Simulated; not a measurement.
## InAs monolayer: modes against uniaxial strain along a, the zigzag direction, with the width clamped

Wanted: the shifts of the zone-centre modes of InAs monolayer with strain.

Calculated with an electronic-structure code; DFT PBE, scalar-relativistic, plane waves, PAW; PAW set soft_1.

### 1. The structure

The cell holds 2 atoms: 1 In and 1 As. Cell: a = 4.360 Å, b = 4.360 Å, c = 25.000 Å, α = 90.0°, β = 90.0°, γ = 120.0°. Vacuum lies along c. The height across the vacuum is the one that the program set for its solve, not the one typed.

### 2. Relaxation

The cell and atoms are relaxed, since residual forces and stress would shift the frequencies. The program lengthens the typed cell of 20.0 Å along the normal to 25.0 Å, as its cut-off of the electrostatics needs, and moves no atom.

Contents of input.yaml:

```yaml
crystal:
  lattice:
    - [4.36, 0.0, 0.0]
    - [-2.18, 3.77587, 0.0]
    - [0.0, 0.0, 20.0]
  atoms:
    - { symbol: In, position: [0.333333, 0.666667, 0.515] }
    - { symbol: As, position: [0.666667, 0.333333, 0.485] }
  periodic: [true, true, false]
kpoints:
  mp_grid: { grid: [9, 9, 1] }
hamiltonian:
  xc: pbe
  pseudopotentials: { kind: paw, paw: { folder: soft_1 } }
scf:
  occupations: { method: gaussian, width: 0.02 }
output:
  forces: true
  stress: true
  eigenvalues: true
  write_density: true
  write_potential: true
  elf: true
  volumetric_format: npy
relax:
  adjacent_minimum: "off"
  f_tol: 0.005
  max_steps: 80
  cell: { stress_2d_tol: 0.02 }
```

Launch:

```
$ dft run input.yaml --threads 8 --pin off --max-ram 16384MiB --backend cpu --events-out ev --progress --plain --runs-dir out
```

Numbers of over 12 decimals in the logs are rounded to 6 here.

The program printed:

```text
Warning: crystal.periodic: the lattice vector that does not repeat stood 0.000° off the slab's normal, 20.000 Å along it as the deck builds it. The run solves the slab on a vector along the normal, 25.000 Å long, with every atom where it was (on the deck's vector they left 19.40 Å outside them, and the widest stretch free of ions among them is 0.60 Å). A fractional position that the run reports is one of the run's ce [...]
Warning: the atoms were moved onto the symmetric positions of the space group found under crystal.symmetry.tolerance 1.0e-5 (fractional; no operation is sought that the atoms, as they stand in a round, miss by more than twice it, and no atom is moved by as much as it), and the run uses the moved positions. Before a round's move an operation carried an atom to 4.36e-6 Å from where it should land, the largest such dist [...]
crystal.periodic: the lattice vector that does not repeat stood 0.000° off the slab's normal, 20.000 Å along it as the deck builds it. The run solves the slab on a vector along the normal, 25.000 Å long, with every atom where it was (on the deck's vector they left 19.40 Å outside them, and the widest stretch free of ions among them is 0.60 Å). A fractional position that the run reports is one of the run's cell, which [...]
Engine: dft, x86_64-unknown-linux-gnu
Pseudopotentials: kind: paw
Pseudopotential: In, paw, valence charge 13, recommended cutoff 420 eV (normal), soft_1/In.paw
Pseudopotential: As, paw, valence charge 15, recommended cutoff 420 eV (normal), soft_1/As.paw
Functional definition: PBE
  parameter kappa = 0.804
  parameter beta = 0.066725
  exchange = pbe_x(kappa = kappa, mu = beta*pi^2/3)
  correlation = pbe_c(beta = beta)
Crystal: 2 atoms, lattice volume = 411.570 Å³
Basis set: ecut = 420 eV, 8081 PW (Γ), exchange–correlation on 60×60×360 points (8 copies of the dense FFT grid, shifted against one another)
Bands: 18, of which v1, the nominal top of the filled ones, is band 14 counted from 1 (13 counted from 0)
Symmetry: 6 space group operations
Space group: P3m1 (ITA 156), of the structure as read, at distance tolerance 7.4e-5 Å
k-points: 12 of 81 (time reversal used)
Non-local potential: In, projectors of the file, l = 0: 2, l = 1: 2, l = 2: 2, l = 3: 1
Non-local potential: As, projectors of the file, l = 0: 2, l = 1: 2, l = 2: 3, l = 3: 1
PAW form: soft (Blöchl's): semilocal exchange-correlation on the pseudo side does not see the compensation charge
PAW one-centre angular grid: In, 590 points (default); XC on 64 Gauss nodes
PAW one-centre angular grid: As, 590 points (default); XC on 64 Gauss nodes
Initial density: superposition of atomic densities (neutral atoms: chi_scale 0, normalization atom)
Initial wavefunctions: pseudopotential atomic-orbital guess
Functional: x = pbe(κ = 0.804, μ = 0.219515), c = pbe(β = 0.066725)
SCF iter   1: F=—  HF=-10454.172411 eV  |F-HF|=—  |Δ(HF+E_count)|=         —  Δρ=1.26e-2  dr2=1.74e0  ethr=3.10e-3  ⟨swp⟩=9.8  Hψ=1540  notcnv=0
preconditioner: auto → Resta (q_TF=auto, 1.743 Å⁻¹)  ε∞=1.3  [insulator: Δε(μ)=0.942 eV  Ē_g=13.595 eV  σ=0.020 eV  W_gap=1.00  n_scr=42 (ndim 8)  ℏωp=7.8 eV  f_vac=0.786  D(μ)=0.00/eV (n_scr^D=0)  ε∞_Penn≈1.3  vacuum switching on, ρ_ref=1.3e-2 e/Å³]
SCF iter   2: F=—  HF=-10453.891751 eV  |F-HF|=—  |Δ(HF+E_count)|=   2.81e-1  Δρ=7.11e-3  dr2=8.76e-1  ethr=3.10e-3  ⟨swp⟩=4.5  Hψ=559  notcnv=0
SCF iter   3: F=—  HF=-10453.754984 eV  |F-HF|=—  |Δ(HF+E_count)|=   1.37e-1  Δρ=3.81e-3  dr2=1.24e-1  ethr=3.10e-3  ⟨swp⟩=4.4  Hψ=650  notcnv=0
SCF iter   4: F=—  HF=-10453.736766 eV  |F-HF|=—  |Δ(HF+E_count)|=   1.82e-2  Δρ=1.51e-3  dr2=1.04e-2  ethr=4.44e-4  ⟨swp⟩=4.2  Hψ=464  notcnv=0
SCF iter   5: F=—  HF=-10453.736612 eV  |F-HF|=—  |Δ(HF+E_count)|=   1.55e-4  Δρ=3.47e-4  dr2=3.64e-4  ethr=3.71e-5  ⟨swp⟩=4.3  Hψ=458  notcnv=0
SCF iter   6: F=—  HF=-10453.736739 eV  |F-HF|=—  |Δ(HF+E_count)|=   1.28e-4  Δρ=9.02e-5  dr2=4.96e-5  ethr=1.30e-6  ⟨swp⟩=2.9  Hψ=462  notcnv=0
SCF iter   7: F=—  HF=-10453.736760 eV  |F-HF|=—  |Δ(HF+E_count)|=   2.06e-5  Δρ=2.61e-5  dr2=2.11e-6  ethr=1.77e-7  ⟨swp⟩=2.6  Hψ=421  notcnv=0
SCF iter   8: F=—  HF=-10453.736761 eV  |F-HF|=—  |Δ(HF+E_count)|=   1.45e-6  Δρ=8.09e-6  dr2=3.00e-7  ethr=7.55e-9  ⟨swp⟩=2.9  Hψ=358  notcnv=0
iter 9 did not close the SCF: its close was put off until two iterations running show no level that it waits for move by more than its bar (scf_convergence_deferred on its scf_iter line)
SCF iter   9: F=-10453.736761 eV  HF=-10453.736761 eV  |F-HF|=3.65e-9  |Δ(HF+E_count)|=   1.14e-7  Δρ=8.58e-7  dr2=3.16e-9  ethr=3.57e-10  ⟨swp⟩=18.0  Hψ=2034  notcnv=0
iter 10 did not close the SCF: its close was put off until two iterations running show no level that it waits for move by more than its bar (scf_convergence_deferred on its scf_iter line)
SCF iter  10: F=-10453.736761 eV  HF=-10453.736761 eV  |F-HF|=6.13e-10  |Δ(HF+E_count)|=   4.93e-9  Δρ=3.65e-7  dr2=4.79e-10  ethr=1.13e-11  ⟨swp⟩=7.2  Hψ=1372  notcnv=0
SCF iter  11: F=-10453.736761 eV  HF=-10453.736761 eV  |F-HF|=6.91e-11  |Δ(HF+E_count)|=  8.06e-10  Δρ=9.39e-8  dr2=8.84e-11  ethr=1.71e-12  ⟨swp⟩=6.7  Hψ=1375  notcnv=0
SCF 1 converged in 11 iterations: F = -10453.736761 eV  dr2 = 8.84e-11
  greatest PAW one-centre occupation: 0.999 electrons in one spin orbital (limit 2), on the As atom at site 1 (counted from 0), in its partial waves of l = 2
relax step   1: F+E_penalty+E_count = -10453.73676148 eV  Δ(F+E_penalty+E_count) = +0.000e0 eV  max|allowed force component| = 1.260e-1 eV/Å  Δτ_max = 0.0000 Å  P = +0.182 N/m  Ω = 411.570 Å³  fix = [c, alpha, beta]  reactions: c +0.000 N/m  (11 SCF iters, dr2 threshold 1.00e-7 eV, accepted)
Crystal: 2 atoms, lattice volume = 411.273 Å³
Initial density: handed on by an earlier stage of this run
Initial wavefunctions: those handed on with the density
iter 1 solved again at ethr=9.03e-6 eV; its pass at ethr=3.10e-3 eV (dr2=2.53e-3 eV) is discarded
SCF iter   1: F=—  HF=-10453.740931 eV  |F-HF|=—  |Δ(HF+E_count)|=         —  Δρ=7.43e-4  dr2=2.45e-3  ethr=9.03e-6  ⟨swp⟩=3.0  Hψ=1558  notcnv=0
preconditioner: auto → Resta (q_TF=auto, 1.743 Å⁻¹)  ε∞=1.3  [insulator: Δε(μ)=0.818 eV  Ē_g=13.670 eV  σ=0.020 eV  W_gap=1.00  n_scr=42 (ndim 8)  ℏωp=7.8 eV  f_vac=0.800  D(μ)=0.00/eV (n_scr^D=0)  ε∞_Penn≈1.3  vacuum switching on, ρ_ref=1.4e-2 e/Å³]
SCF iter   2: F=—  HF=-10453.740177 eV  |F-HF|=—  |Δ(HF+E_count)|=   7.53e-4  Δρ=3.15e-4  dr2=3.07e-4  ethr=8.76e-6  ⟨swp⟩=2.2  Hψ=313  notcnv=0
SCF iter   3: F=—  HF=-10453.740126 eV  |F-HF|=—  |Δ(HF+E_count)|=   5.09e-5  Δρ=8.19e-5  dr2=1.12e-4  ethr=1.10e-6  ⟨swp⟩=3.8  Hψ=513  notcnv=0
SCF iter   4: F=—  HF=-10453.740141 eV  |F-HF|=—  |Δ(HF+E_count)|=   1.47e-5  Δρ=4.41e-5  dr2=3.79e-5  ethr=4.00e-7  ⟨swp⟩=2.8  Hψ=324  notcnv=0
SCF iter   5: F=—  HF=-10453.740136 eV  |F-HF|=—  |Δ(HF+E_count)|=   4.93e-6  Δρ=1.88e-5  dr2=8.98e-7  ethr=1.35e-7  ⟨swp⟩=2.4  Hψ=261  notcnv=0
SCF iter   6: F=-10453.740137 eV  HF=-10453.740137 eV  |F-HF|=7.21e-8  |Δ(HF+E_count)|=   5.44e-7  Δρ=4.44e-6  dr2=1.72e-7  ethr=7.14e-10  ⟨swp⟩=17.2  Hψ=2079  notcnv=0
SCF 2 converged in 6 iterations: F = -10453.740137 eV  dr2 = 1.72e-7
relax step   2: F+E_penalty+E_count = -10453.74013665 eV  Δ(F+E_penalty+E_count) = -3.375e-3 eV  max|allowed force component| = 3.845e-2 eV/Å  Δτ_max = 0.0367 Å  P = -0.018 N/m  Ω = 411.273 Å³  energy of the carried Pulay correction = +6.153e-6 eV  fix = [c, alpha, beta]  reactions: c -0.000 N/m  (6 SCF iters, dr2 threshold 2.00e-7 eV, accepted)
Crystal: 2 atoms, lattice volume = 411.638 Å³
iter 1 solved again at ethr=5.91e-7 eV; its pass at ethr=3.10e-3 eV (dr2=1.65e-4 eV) is discarded
SCF iter   1: F=—  HF=-10453.740471 eV  |F-HF|=—  |Δ(HF+E_count)|=         —  Δρ=1.84e-4  dr2=1.56e-4  ethr=5.91e-7  ⟨swp⟩=3.9  Hψ=1579  notcnv=0
preconditioner: auto → Resta (q_TF=auto, 1.743 Å⁻¹)  ε∞=1.3  [insulator: Δε(μ)=0.796 eV  Ē_g=13.648 eV  σ=0.020 eV  W_gap=1.00  n_scr=42 (ndim 8)  ℏωp=7.8 eV  f_vac=0.801  D(μ)=0.00/eV (n_scr^D=0)  ε∞_Penn≈1.3  vacuum switching on, ρ_ref=1.4e-2 e/Å³]
SCF iter   2: F=—  HF=-10453.740421 eV  |F-HF|=—  |Δ(HF+E_count)|=   4.98e-5  Δρ=8.15e-5  dr2=2.40e-5  ethr=5.57e-7  ⟨swp⟩=2.1  Hψ=269  notcnv=0
SCF iter   3: F=—  HF=-10453.740446 eV  |F-HF|=—  |Δ(HF+E_count)|=   2.54e-5  Δρ=3.15e-5  dr2=2.95e-5  ethr=8.56e-8  ⟨swp⟩=3.0  Hψ=402  notcnv=0
SCF iter   4: F=—  HF=-10453.740442 eV  |F-HF|=—  |Δ(HF+E_count)|=   4.72e-6  Δρ=1.08e-5  dr2=1.38e-6  ethr=8.56e-8  ⟨swp⟩=2.7  Hψ=282  notcnv=0
SCF iter   5: F=-10453.740442 eV  HF=-10453.740442 eV  |F-HF|=1.30e-8  |Δ(HF+E_count)|=   6.10e-8  Δρ=4.28e-6  dr2=5.58e-8  ethr=3.30e-10  ⟨swp⟩=14.5  Hψ=2264  notcnv=0
SCF 3 converged in 5 iterations: F = -10453.740442 eV  dr2 = 5.58e-8
relax step   3: F+E_penalty+E_count = -10453.74044165 eV  Δ(F+E_penalty+E_count) = -3.050e-4 eV  max|allowed force component| = 3.439e-3 eV/Å  Δτ_max = 0.0091 Å  P = +0.012 N/m  Ω = 411.638 Å³  energy of the carried Pulay correction = -1.411e-6 eV  fix = [c, alpha, beta]  reactions: c +0.000 N/m  (5 SCF iters, dr2 threshold 9.24e-8 eV, accepted)
Initial wavefunctions: pseudopotential atomic-orbital guess (no wavefunctions were taken with the density)
iter 1 solved again at ethr=1.69e-7 eV; its pass at ethr=3.10e-3 eV (dr2=4.73e-5 eV) is discarded
SCF iter   1: F=—  HF=-10453.740415 eV  |F-HF|=—  |Δ(HF+E_count)|=         —  Δρ=4.21e-6  dr2=5.45e-8  ethr=1.69e-7  ⟨swp⟩=5.9  Hψ=2439  notcnv=0
preconditioner: auto → Resta (q_TF=auto, 1.743 Å⁻¹)  ε∞=1.3  [insulator: Δε(μ)=0.789 eV  Ē_g=13.657 eV  σ=0.020 eV  W_gap=1.00  n_scr=42 (ndim 8)  ℏωp=7.8 eV  f_vac=0.801  D(μ)=0.00/eV (n_scr^D=0)  ε∞_Penn≈1.3  vacuum switching on, ρ_ref=1.4e-2 e/Å³]
SCF iter   2: F=—  HF=-10453.740442 eV  |F-HF|=—  |Δ(HF+E_count)|=   2.76e-5  Δρ=2.20e-6  dr2=2.28e-8  ethr=1.95e-10  ⟨swp⟩=3.8  Hψ=506  notcnv=0
SCF iter   3: F=—  HF=-10453.740442 eV  |F-HF|=—  |Δ(HF+E_count)|=   1.01e-8  Δρ=1.16e-6  dr2=2.35e-8  ethr=8.14e-11  ⟨swp⟩=3.1  Hψ=349  notcnv=0
SCF iter   4: F=—  HF=-10453.740442 eV  |F-HF|=—  |Δ(HF+E_count)|=  8.22e-10  Δρ=2.29e-7  dr2=4.35e-10  ethr=8.14e-11  ⟨swp⟩=2.6  Hψ=287  notcnv=0
SCF iter   5: F=—  HF=-10453.740442 eV  |F-HF|=—  |Δ(HF+E_count)|=  1.38e-10  Δρ=8.34e-8  dr2=2.54e-11  ethr=1.55e-12  ⟨swp⟩=3.6  Hψ=453  notcnv=0
SCF iter   6: F=-10453.740442 eV  HF=-10453.740442 eV  |F-HF|=3.64e-11  |Δ(HF+E_count)|=  3.64e-12  Δρ=1.90e-8  dr2=1.38e-12  ethr=1.00e-12  ⟨swp⟩=9.4  Hψ=1448  notcnv=0
SCF 4 converged in 6 iterations: F = -10453.740442 eV  dr2 = 1.38e-12
relax step   4: F+E_penalty+E_count = -10453.74044222 eV  Δ(F+E_penalty+E_count) = -5.636e-7 eV  max|allowed force component| = 3.365e-3 eV/Å  Δτ_max = 0.0000 Å  P = +0.011 N/m  Ω = 411.638 Å³  fix = [c, alpha, beta]  reactions: c +0.000 N/m  stress off target by 1.15e-2 N/m on what of the cell is left free  SCF on the basis re-selected at this cell (its energy is not comparable with the rows above)  (6 SCF iters)
basis re-selected at this cell: Δ(F+E_penalty+E_count) = -5.636e-7 eV, ΔP = -0.000 N/m vs the last step (what re-selecting the basis moved, of the pressure what is left beyond the Pulay correction that the steps carried, after the strain that the cell walked since its last selection, with what the two solves' SCF thresholds leave and, on support functions, any second-order correction that the steps lacked; it is no m [...]
SCF converged after 6 iterations
Free energy (F): -10453.740442 eV
Harris-Foulkes:  -10453.740442 eV  (|F-HF|=3.64e-11)
Internal energy: -10453.740442 eV  (E = F + TS)
E sigma→0 (E₀):  -10453.740442 eV
Fermi energy:    -4.644206 eV
--- Per-component energies (eV) ---
  E_band       = -655.766935
  E_kinetic    = 313.534470
  E_local      = -27311.407915  (includes V_loc(G=0)·N_el)
  E_nonlocal   = -66.465949
  E_hartree    = 13478.988596
  E_xc         = -212.018891
  E_vxc        = -161.151698  (∫ρ·V_xc dr)
  E_paw        = -6221.946369  (= ΣΔE_a)
  E_vpaw       = -388.253148  (= ΣTr[D̂ρ^β])
  E_aug_tail   = 0.000147  (compensation charges beyond the density's cutoff)
  E_ewald      = 9565.575470
  E_smearing   = -0.000000  (= −TS)
  E_closure    = -0.000000  (closes the sum)
  Σ components = -10453.740442   (vs F -10453.740442, Δ=0.00e0)
--- Forces (eV/Å), atoms counted from 1 ---
  atom   1  In     0.00000000    -0.00000000     0.00336475
  atom   2  As     0.00000000     0.00000000    -0.00336487
  max |Σ_I F_I| component: 1.21e-7 eV/Å
--- 2D stress c σ (N/m, compression-positive) ---
        0.011496       0.000000       0.000000
        0.000000       0.011496      -0.000000
        0.000000      -0.000000       0.000000
  P = ½ c Tr σ = 0.0115 N/m
--- Band table (eV; the first three rows and the last of 12) ---
  k-point 0: bands = [... 10 lower, -15.3744, -7.2609, -5.0486, -5.0486, -4.2496, -1.7943 (-1.7944°), -0.2458, -0.0642]
  k-point 1: bands = [... 10 lower, -15.2826, -7.4070, -5.8792, -5.2365, -3.3645, -1.6800 (-1.6800°), -0.3397, -0.1140]
  k-point 2: bands = [... 10 lower, -15.0250, -8.1999, -6.1619, -5.6391, -2.8154, -1.6670 (-1.6670°), -0.2312, 0.2615]
  k-point 11: bands = [... 10 lower, -14.1605, -10.0072, -7.5610, -5.0392, -3.2191, 0.0919, 0.6092, 1.1705]
  ° read free of the cell's end (the report's vacuum.weakly_bound_levels)
--- Relaxed structure (3 steps of the walk, 3 accepted, 1 SCFs on fresh bases) ---
  F+E_penalty+E_count = -10453.74044222 eV   max|allowed force component| = 3.365e-3 eV/Å   (the final SCF, on the basis selected at the relaxed cell)
  cell:  # Å, volume = 411.6379 Å³
    - [4.360360, 0.0, 0]
    - [-2.180180, 3.776183, 0]
    - [0, 0, 25.0]
  atoms:
    - { symbol: In, position: [0.333333, 0.666667, 0.413104] }
    - { symbol: As, position: [0.666667, 0.333333, 0.386896] }
```

Wall time 4.3 s (8 threads of INTEL XEON PLATINUM 8581C at 2.30GHz (Emerald Rapids), shared host); peak memory 0.93 GiB; 29 s of CPU time.

The steps of the relaxation:

| step | energy less that of the first step (eV) | largest force component (eV/Å) | volume (Å³) |
| --- | --- | --- | --- |
| 1 | 0.0000 | 0.1260 | 411.57 |
| 2 | -0.0034 | 0.0384 | 411.27 |
| 3 | -0.0037 | 0.0034 | 411.64 |
| 4* | -0.0037 | 0.0034 | 411.64 |

Relaxation steps marked * repeat the geometry before them on a plane-wave basis chosen anew for their cell, so energy and pressure can jump there.

Forces are held to the 6 operations that the run works with; a distortion that breaks them can't arise in this run.

```
cell as run  before  after  change
      a (Å)   4.360  4.360  +0.0 %
      b (Å)   4.360  4.360  +0.0 %
```

The atoms that moved most (Å, along periodic axes as changes of fractional coordinates times the final cell, across vacuum about the mean position):

| atom | dx | dy | dz | length |
| --- | --- | --- | --- | --- |
| In1 | 0.000 | 0.000 | 0.028 | 0.028 |
| As2 | 0.000 | 0.000 | -0.028 | 0.028 |

The relaxed structure:

```cif
data_structure
_symmetry_space_group_name_H-M 'P 1'
_symmetry_Int_Tables_number 1
_cell_length_a 4.3604
_cell_length_b 4.3604
_cell_length_c 25.0000
_cell_angle_alpha 90.000
_cell_angle_beta 90.000
_cell_angle_gamma 120.000
_cell_volume 411.64
loop_
_atom_site_label
_atom_site_type_symbol
_atom_site_fract_x
_atom_site_fract_y
_atom_site_fract_z
_atom_site_occupancy
In1 In 0.33333 0.66667 0.41310 1
As2 As 0.66667 0.33333 0.38690 1
```

Numbers from this step:

```
gap on the k-mesh : 0.7896 eV
area per atom     : 8.233 Å²
```

Electrostatic potential energy in the ac plane at fractional y = 0.333, with atoms of As within 0.2 Å of it. With pseudopotentials it is smooth inside the atoms' cores, unlike the true potential.

Values in eV, 24 rows by 14 columns, each cell a mean:
```
 0.5  0.5  0.5  0.5  0.5  0.5  0.5  0.5  0.5  0.5  0.5  0.5  0.5  0.5
 0.4  0.4  0.4  0.4  0.4  0.4  0.4  0.4  0.4  0.4  0.4  0.4  0.4  0.4
-0.2 -0.2 -0.2 -0.2 -0.2 -0.2 -0.2 -0.2 -0.2 -0.2 -0.2 -0.2 -0.2 -0.2
-0.5 -0.5 -0.5 -0.5 -0.5 -0.5 -0.5 -0.5 -0.5 -0.5 -0.5 -0.5 -0.5 -0.5
-0.5 -0.5 -0.5 -0.5 -0.5 -0.5 -0.5 -0.5 -0.5 -0.5 -0.5 -0.5 -0.5 -0.5
-0.5 -0.5 -0.5 -0.5 -0.5 -0.5 -0.5 -0.5 -0.5 -0.5 -0.5 -0.5 -0.5 -0.5
-0.5 -0.5 -0.5 -0.5 -0.5 -0.5 -0.5 -0.5 -0.5 -0.5 -0.5 -0.5 -0.5 -0.5
-0.5 -0.5 -0.5 -0.5 -0.5 -0.5 -0.5 -0.5 -0.5 -0.5 -0.5 -0.5 -0.5 -0.5
-0.5 -0.5 -0.5 -0.5 -0.5 -0.5 -0.5 -0.5 -0.5 -0.5 -0.5 -0.5 -0.5 -0.5
-0.5 -0.5 -0.5 -0.5 -0.5 -0.5 -0.5 -0.5 -0.5 -0.5 -0.5 -0.5 -0.5 -0.5
-0.5 -0.5 -0.5 -0.5 -0.5 -0.5 -0.4 -0.4 -0.4 -0.4 -0.4 -0.4 -0.4 -0.5
-0.5 -0.6 -0.6 -0.6 -0.5 -0.5 -0.4 -0.3 -0.3 -0.3 -0.3 -0.3 -0.4 -0.4
-1.0 -1.3 -1.5 -1.4 -1.1 -0.7 -0.4 -0.2 -0.1 -0.1 -0.1 -0.1 -0.3 -0.6
-3.2 -4.4 -5.1 -4.8 -3.7 -2.7 -2.8 -3.8 -4.5 -4.9 -4.7 -4.1 -3.1 -2.5
-4.1 -4.4 -5.0 -4.7 -4.2 -5.2 -7.1 -7.2 -3.2 -1.2 -2.1 -6.5 -7.2 -5.8
-1.1 -0.9 -1.0 -1.0 -1.0 -1.7 -3.3 -5.0 -5.7 -5.4 -5.8 -5.3 -3.9 -2.1
 0.3  0.2  0.2  0.2  0.3  0.3  0.3  0.2  0.1  0.1  0.1  0.2  0.3  0.3
 0.4  0.4  0.4  0.4  0.4  0.5  0.5  0.5  0.5  0.5  0.5  0.5  0.5  0.5
 0.5  0.5  0.5  0.5  0.5  0.5  0.5  0.5  0.5  0.5  0.5  0.5  0.5  0.5
 0.5  0.5  0.5  0.5  0.5  0.5  0.5  0.5  0.5  0.5  0.5  0.5  0.5  0.5
 0.5  0.5  0.5  0.5  0.5  0.5  0.5  0.5  0.5  0.5  0.5  0.5  0.5  0.5
 0.5  0.5  0.5  0.5  0.5  0.5  0.5  0.5  0.5  0.5  0.5  0.5  0.5  0.5
 0.5  0.5  0.5  0.5  0.5  0.5  0.5  0.5  0.5  0.5  0.5  0.5  0.5  0.5
 0.5  0.5  0.5  0.5  0.5  0.5  0.5  0.5  0.5  0.5  0.5  0.5  0.5  0.5
```
Columns run along a (4.4 Å; values clipped at the 3rd and 97th percentile), rows up along c (25.0 Å). Atoms in or near the plane, at fractional coordinates: As at (0.67, 0.39).

Valence density in the ac plane at fractional y = 0.333, with atoms of As within 0.2 Å of it. It is the smooth field of the valence electrons, not physical close to the nuclei.

Ten steps, logarithmic in the rise over the least value, from '0' (0 e/Å³) to '9' (21 e/Å³), each cell a mean:
```
00000000000000
00000000000000
00000000000000
00000000000000
00000000000000
00000000000000
00000000000000
00000000000000
00000000000000
00000000000000
00000000000000
00000000000000
00000000000000
00110111121111
11111124898521
00000012343210
00000000000000
00000000000000
00000000000000
00000000000000
00000000000000
00000000000000
00000000000000
00000000000000
```
Columns run along a (4.4 Å), rows up along c (25.0 Å). Atoms in or near the plane, at fractional coordinates: As at (0.67, 0.39).

ELF in the ac plane at fractional y = 0.333, with atoms of As within 0.2 Å of it. It is the smooth field of the valence electrons, not physical close to the nuclei.

Values, 24 rows by 14 columns, each cell a mean:
```
0.00 0.00 0.00 0.00 0.00 0.00 0.00 0.00 0.00 0.00 0.00 0.00 0.00 0.00
0.00 0.00 0.00 0.00 0.00 0.00 0.00 0.00 0.00 0.00 0.00 0.00 0.00 0.00
0.00 0.00 0.00 0.00 0.00 0.00 0.00 0.00 0.00 0.00 0.00 0.00 0.00 0.00
0.00 0.00 0.00 0.00 0.00 0.00 0.00 0.00 0.00 0.00 0.00 0.00 0.00 0.00
0.00 0.00 0.00 0.00 0.00 0.00 0.00 0.00 0.00 0.00 0.00 0.00 0.00 0.00
0.00 0.00 0.00 0.00 0.00 0.00 0.00 0.00 0.00 0.00 0.00 0.00 0.00 0.00
0.00 0.00 0.00 0.00 0.00 0.00 0.00 0.00 0.00 0.00 0.00 0.00 0.00 0.00
0.00 0.00 0.00 0.00 0.00 0.00 0.00 0.00 0.00 0.00 0.00 0.00 0.00 0.00
0.00 0.00 0.00 0.00 0.00 0.00 0.00 0.00 0.00 0.00 0.00 0.00 0.00 0.00
0.00 0.00 0.00 0.00 0.00 0.00 0.00 0.00 0.00 0.00 0.00 0.00 0.00 0.00
0.00 0.00 0.00 0.00 0.00 0.00 0.00 0.01 0.01 0.01 0.01 0.01 0.00 0.00
0.03 0.03 0.03 0.03 0.03 0.04 0.05 0.06 0.08 0.08 0.08 0.07 0.05 0.04
0.20 0.19 0.18 0.18 0.19 0.22 0.26 0.30 0.33 0.34 0.33 0.31 0.27 0.23
0.36 0.29 0.27 0.28 0.33 0.46 0.57 0.61 0.59 0.58 0.59 0.60 0.59 0.51
0.43 0.27 0.22 0.25 0.37 0.59 0.67 0.56 0.30 0.16 0.23 0.49 0.66 0.64
0.32 0.14 0.08 0.11 0.26 0.52 0.69 0.75 0.74 0.70 0.72 0.75 0.72 0.60
0.09 0.03 0.01 0.02 0.06 0.19 0.35 0.51 0.58 0.61 0.60 0.53 0.40 0.25
0.01 0.00 0.00 0.00 0.00 0.02 0.04 0.08 0.11 0.13 0.12 0.09 0.06 0.03
0.00 0.00 0.00 0.00 0.00 0.00 0.00 0.00 0.01 0.01 0.01 0.00 0.00 0.00
0.00 0.00 0.00 0.00 0.00 0.00 0.00 0.00 0.00 0.00 0.00 0.00 0.00 0.00
0.00 0.00 0.00 0.00 0.00 0.00 0.00 0.00 0.00 0.00 0.00 0.00 0.00 0.00
0.00 0.00 0.00 0.00 0.00 0.00 0.00 0.00 0.00 0.00 0.00 0.00 0.00 0.00
0.00 0.00 0.00 0.00 0.00 0.00 0.00 0.00 0.00 0.00 0.00 0.00 0.00 0.00
0.00 0.00 0.00 0.00 0.00 0.00 0.00 0.00 0.00 0.00 0.00 0.00 0.00 0.00
```
Columns run along a (4.4 Å), rows up along c (25.0 Å). Atoms in or near the plane, at fractional coordinates: As at (0.67, 0.39).

(Part 1 of 3 ends here.)

[Logs are printed without paths, hosts, clocks, repeated set-up lines and the standing remarks that a program may print on its own settings, such as how far it seeks lower states.]

[Hosts, paths, dates, database ids (printed as entryN), source tags and the programs' standing remarks are cut or masked in the printed files.]
